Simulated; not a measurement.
# CuN3 (built on the sites of a database entry of Sb3Au): phonon inputs changed, part 2 of 2

Wanted: the effect of changed and faulty phonon settings on CuN3 (built on the sites of a database entry of Sb3Au).

DFT LDA, scalar-relativistic, plane waves, PAW.

So far, highest frequency on the path or at a solved wavevector (cm⁻¹): step 3 (phonons on a q mesh) 645.

The structure was built from a prototype and need not be the compound's stable phase.

### Step 4. Test: a larger cell

The change under test: a larger cell. A larger cell should soften most modes. Against the base run the input also has a 2×2×2 q mesh and a cap on SCF iterations.

The input, input.yaml:

```yaml
crystal:
  lattice:
    - [-2.0659581314, 2.0659581314, 2.0659581314]
    - [2.0659581314, -2.0659581314, 2.0659581314]
    - [2.0659581314, 2.0659581314, -2.0659581314]
  atoms:
    - { symbol: "N", position: [0.0, 0.5, 0.5] }
    - { symbol: "N", position: [0.5, 0.0, 0.5] }
    - { symbol: "N", position: [0.5, 0.5, 0.0] }
    - { symbol: Cu, position: [0.0, 0.0, 0.0] }
kpoints:
  mp_grid: { grid: [16, 16, 16] }
hamiltonian:
  xc: lda
scf:
  occupations: { method: methfessel_paxton, width: 0.2 }
  max_iter: 60
output:
  eigenvalues: true
phonons:
  method: dfpt
  qmesh: [2, 2, 2]
  temperatures: { t_max: 1000, t_step: 50 }
  qpath:
    path:
      - [[0.0, 0.0, 0.0], [0.5, -0.5, 0.5], [0.0, 0.0, 0.5], [0.0, 0.0, 0.0], [0.25, 0.25, 0.25], [0.5, -0.5, 0.5]]
      - [[0.25, 0.25, 0.25], [0.0, 0.0, 0.5]]
    npoints: 10
```

Started as:

```sh
dft run input.yaml --threads 8 --pin off --max-ram 14336MiB --backend cpu --events-out ev --progress --plain --runs-dir out
```

Numbers of over 12 decimals in the logs are rounded to 6 here.

The program printed:

```text
[...]
Crystal: 4 atoms, lattice volume = 35.272 Å³
Basis set: ecut = 420 eV, 675 PW (Γ), exchange–correlation on 48×48×48 points (8 copies of the dense FFT grid, shifted against one another)
Bands: 21, of which v1, the nominal top of the filled ones, is band 17 counted from 1 (16 counted from 0)
Symmetry: 48 space group operations
k-points: 145 of 4096
[...]
SCF iter   1: F=—  HF=-7668.720143 eV  |F-HF|=—  |Δ(HF+E_count)|=         —  Δρ=3.27e-2  dr2=2.04e-1  ethr=1.77e-3  ⟨swp⟩=4.3  Hψ=11049  notcnv=0
[...]
SCF iter   9: F=-7668.686775 eV  HF=-7668.686775 eV  |F-HF|=1.82e-12  |Δ(HF+E_count)|=  3.64e-11  S|Δr|=    0.00e0  Δρ=1.39e-7  dr2=3.49e-12  ethr=1.00e-12  ⟨swp⟩=5.1  Hψ=13039  notcnv=0
SCF 1 converged in 9 iterations: F = -7668.686775 eV  dr2 = 3.49e-12
[...]
SCF iter   3: F=-7668.686775 eV  HF=-7668.686775 eV  |F-HF|=9.09e-13  |Δ(HF+E_count)|=  1.82e-12  S|Δr|=    0.00e0  Δρ=1.54e-7  dr2=5.76e-12  ethr=1.00e-12  ⟨swp⟩=2.2  Hψ=6065  notcnv=0
SCF 2 converged in 3 iterations: F = -7668.686775 eV  dr2 = 5.76e-12
[...]
SCF converged after 9 iterations
[...]
Free energy (F): -7668.686775 eV
[...]
Internal energy: -7668.683527 eV  (E = F + TS)
E sigma→0 (E₀):  -7668.685963 eV
Entropy (-TS):   -0.003248 eV (-0.812 meV/atom)
Fermi energy:    10.064006 eV
[...]
--- Band table (eV; the first three rows and the last of 145) ---
  k-point 0: bands = [... 13 lower, 7.6676, 7.6676, 7.7170, 7.7170, 7.7170, 14.2212, 14.2212, 14.2212]
  k-point 1: bands = [... 13 lower, 7.1001, 7.2889, 7.7047, 7.9896, 8.3362, 14.1209, 14.1209, 14.2242]
  k-point 2: bands = [... 13 lower, 7.0536, 7.1094, 7.6680, 8.1869, 9.0171, 13.8298, 13.8370, 14.2350]
  k-point 144: bands = [... 13 lower, 7.5877, 7.5877, 9.1604, 9.1604, 9.1604, 14.4453, 14.4453, 14.4453]
[...]
ASR residual: 6.943e-5 → 0.000e0 eV/Å²; symmetrization residual: 2.007e-6 eV/Å²
  ASR residual per site (eV/Å²): 4.14e-5 4.14e-5 4.14e-5 6.94e-5
[...]
--- Phonons (arbitrary-q DFPT): 3 irreducible q on the 2×2×2 mesh ---
[...]
interpolated dispersion: 62 rows × 12 modes
[...]
```

Wall time 2 min (8 threads of Intel Xeon Platinum 8259CL at 2.50GHz (Skylake/Cascade Lake), shared host); peak memory 2.4 GiB.

The run finished. A setting was moved off its sound value on purpose, so it serves as a test and not as the result.

The fault put into the input: a cell 6 % too long on each side.

### Step 5. Test: shifted k mesh

The change under test: shifted k mesh. A shifted mesh samples other points and can lower the symmetry. Against the base run the input also has a 2×2×2 q mesh.

input.yaml, the sections that differ from step 4:

```yaml
crystal:
  lattice:
    - [-1.9490171051, 1.9490171051, 1.9490171051]
    - [1.9490171051, -1.9490171051, 1.9490171051]
    - [1.9490171051, 1.9490171051, -1.9490171051]
  atoms:
    - { symbol: "N", position: [0.0, 0.5, 0.5] }
    - { symbol: "N", position: [0.5, 0.0, 0.5] }
    - { symbol: "N", position: [0.5, 0.5, 0.0] }
    - { symbol: Cu, position: [0.0, 0.0, 0.0] }
kpoints:
  mp_grid: { grid: [16, 16, 16], shift: [0.5, 0.5, 0.5] }
scf:
  occupations: { method: methfessel_paxton, width: 0.2 }
# hamiltonian, output, phonons: as in step 4
```

The program printed:

```text
[...]
Crystal: 4 atoms, lattice volume = 29.615 Å³
Basis set: ecut = 420 eV, 603 PW (Γ), exchange–correlation on 48×48×48 points (8 copies of the dense FFT grid, shifted against one another)
Bands: 21, of which v1, the nominal top of the filled ones, is band 17 counted from 1 (16 counted from 0)
Symmetry: 48 space group operations
k-points: 140 of 4096
[...]
SCF iter   1: F=—  HF=-7669.380978 eV  |F-HF|=—  |Δ(HF+E_count)|=         —  Δρ=3.02e-2  dr2=1.22e-1  ethr=1.77e-3  ⟨swp⟩=4.4  Hψ=10741  notcnv=0
[...]
SCF iter   9: F=-7669.350240 eV  HF=-7669.350240 eV  |F-HF|=3.64e-12  |Δ(HF+E_count)|=  4.82e-11  S|Δr|=    0.00e0  Δρ=2.19e-7  dr2=5.65e-12  ethr=1.00e-12  ⟨swp⟩=4.2  Hψ=14584  notcnv=0
SCF 1 converged in 9 iterations: F = -7669.350240 eV  dr2 = 5.65e-12
[...]
k-points: 145 of 4096
[...]
SCF iter   1: F=—  HF=-7669.350445 eV  |F-HF|=—  |Δ(HF+E_count)|=         —  Δρ=3.55e-4  dr2=2.75e-5  ethr=3.88e-8  ⟨swp⟩=3.0  Hψ=20297  notcnv=0
eigensolver tolerance schedule calibrated: the retry pair's looser diagonalisation under-reported the residual by θ = 0.52 (0.11/decade); ethr = c·dr2/N_el runs at the constant in force after the calibration composes with the one it found (an armed cap, an earlier calibration), c = 8.9e-2
[...]
SCF iter   2: F=—  HF=-7669.350443 eV  |F-HF|=—  |Δ(HF+E_count)|=   2.46e-6  S|Δr|=    0.00e0  Δρ=1.21e-4  dr2=3.75e-6  ethr=3.88e-8  ⟨swp⟩=2.3  Hψ=3926  notcnv=0
[...]
SCF iter   7: F=-7669.350441 eV  HF=-7669.350441 eV  |F-HF|=1.18e-11  |Δ(HF+E_count)|=  1.64e-11  S|Δr|=    0.00e0  Δρ=1.92e-7  dr2=8.77e-12  ethr=1.00e-12  ⟨swp⟩=3.0  Hψ=8195  notcnv=0
SCF 2 converged in 7 iterations: F = -7669.350441 eV  dr2 = 8.77e-12
[...]
SCF converged after 9 iterations
[...]
Free energy (F): -7669.350240 eV
[...]
Internal energy: -7669.352099 eV  (E = F + TS)
E sigma→0 (E₀):  -7669.350704 eV
Entropy (-TS):   0.001859 eV (0.465 meV/atom)
Fermi energy:    13.534649 eV
[...]
--- Band table (eV; the first three rows and the last of 140) ---
  k-point 0: bands = [... 13 lower, 9.9110, 9.9110, 10.2688, 11.4801, 11.4801, 18.3124, 18.3124, 18.3276]
  k-point 1: bands = [... 13 lower, 9.7779, 9.8256, 10.1386, 11.7301, 12.2954, 17.9488, 17.9921, 18.3288]
  k-point 2: bands = [... 13 lower, 10.0626, 10.0847, 10.3243, 11.9180, 13.1349, 17.3798, 17.4925, 18.3533]
  k-point 139: bands = [... 13 lower, 10.5222, 10.6149, 12.2398, 12.2398, 12.3630, 18.6264, 18.7323, 18.7323]
[...]
ASR residual: 7.582e-5 → 0.000e0 eV/Å²; symmetrization residual: 1.485e-6 eV/Å²
  ASR residual per site (eV/Å²): 5.28e-5 5.28e-5 5.28e-5 7.58e-5
[...]
--- Phonons (arbitrary-q DFPT): 3 irreducible q on the 2×2×2 mesh ---
[...]
interpolated dispersion: 62 rows × 12 modes
[...]
```

Wall time 90 s (8 threads); peak memory 2.2 GiB.

This step gave:

```
sum-rule residual before enforcement                    : 7.58e-5 eV/Å²
lowest frequency on the path                            : -1171 cm⁻¹
highest frequency on the path or at a solved wavevector : 636.5 cm⁻¹
highest optical mode at the zone centre (no LO-TO term) : 636.5 cm⁻¹
lowest optical zone-centre mode                         : -1171 cm⁻¹
lowest mode on the q mesh (acoustic modes at Γ apart)   : -1171 cm⁻¹
```

Frequencies (cm⁻¹) solved at each irreducible wavevector; negative means imaginary. Frequencies by wavevector, by row:

| q in reciprocal lattice units | star | mode 1 | mode 2 | mode 3 | mode 4 | mode 10 | mode 11 | mode 12 |
| --- | --- | --- | --- | --- | --- | --- | --- | --- |
| 0 0 0 | 1 | -1171 | -1171 | -1171 | 0 | 636.5 | 636.5 | 636.5 |
| 0 0 -0.5 | 6 | -1077 | 169.4 | 196.2 | 233.8 | 418.1 | 557.7 | 632.4 |
| -0.5 -0.5 -0.5 | 1 | -1079 | -1079 | -1079 | 214.6 | 629.5 | 629.5 | 629.5 |

Patterns of degenerate modes are one choice out of their space. Modes at Γ, with each element's share of the kinetic energy (negative means imaginary):

| mode | frequency (cm⁻¹) | symmetry | N % | Cu % |
| --- | --- | --- | --- | --- |
| 1 | -1170.9 | T2u | 100 | 0 |
| 2 | -1170.9 | T2u | 100 | 0 |
| 3 | -1170.9 | T2u | 100 | 0 |
| 4 | 0.0 | acoustic | 40 | 60 |
| 5 | 0.0 | acoustic | 40 | 60 |
| 6 | 0.0 | acoustic | 40 | 60 |
| 7 | 398.9 | T1u | 67 | 33 |
| 8 | 398.9 | T1u | 67 | 33 |
| 9 | 398.9 | T1u | 67 | 33 |
| 10 | 636.5 | T1u | 93 | 7 |
| 11 | 636.5 | T1u | 93 | 7 |
| 12 | 636.5 | T1u | 93 | 7 |

With shifted k mesh the modes at Γ move by up to 4.3 cm⁻¹.

### Step 6. Outcome

* highest optical mode at the zone centre (no LO-TO term), base: 636 cm⁻¹
* lowest optical zone-centre mode, base: -1167 cm⁻¹
* highest optical mode at the zone centre (no LO-TO term), shifted k mesh: 637 cm⁻¹
* lowest optical zone-centre mode, shifted k mesh: -1171 cm⁻¹

Of the tests that ran, the largest move (195.1 cm⁻¹) comes with a larger cell. With a larger cell the modes at Γ move by up to 195.1 cm⁻¹, and the result is not to be trusted. With shifted k mesh the modes at Γ move by up to 4.3 cm⁻¹. The base run itself has imaginary modes: it ran to its end, but the structure is not a minimum. With no gap, or one that is small against the smearing, the frequencies hang on the k mesh and the smearing, most of all near Kohn anomalies. The starting cell was built on a prototype and not taken from a measurement, so the phase need not exist. These are harmonic frequencies at zero temperature: anharmonic shifts, linewidths and thermal expansion are left out.

[Logs are printed without paths, hosts, clocks, repeated set-up lines and the standing remarks that a program may print on its own settings, such as how far it seeks lower states.]

[Hosts, paths, dates, database ids (printed as entryN), source tags and the programs' standing remarks are cut or masked in the printed files.]
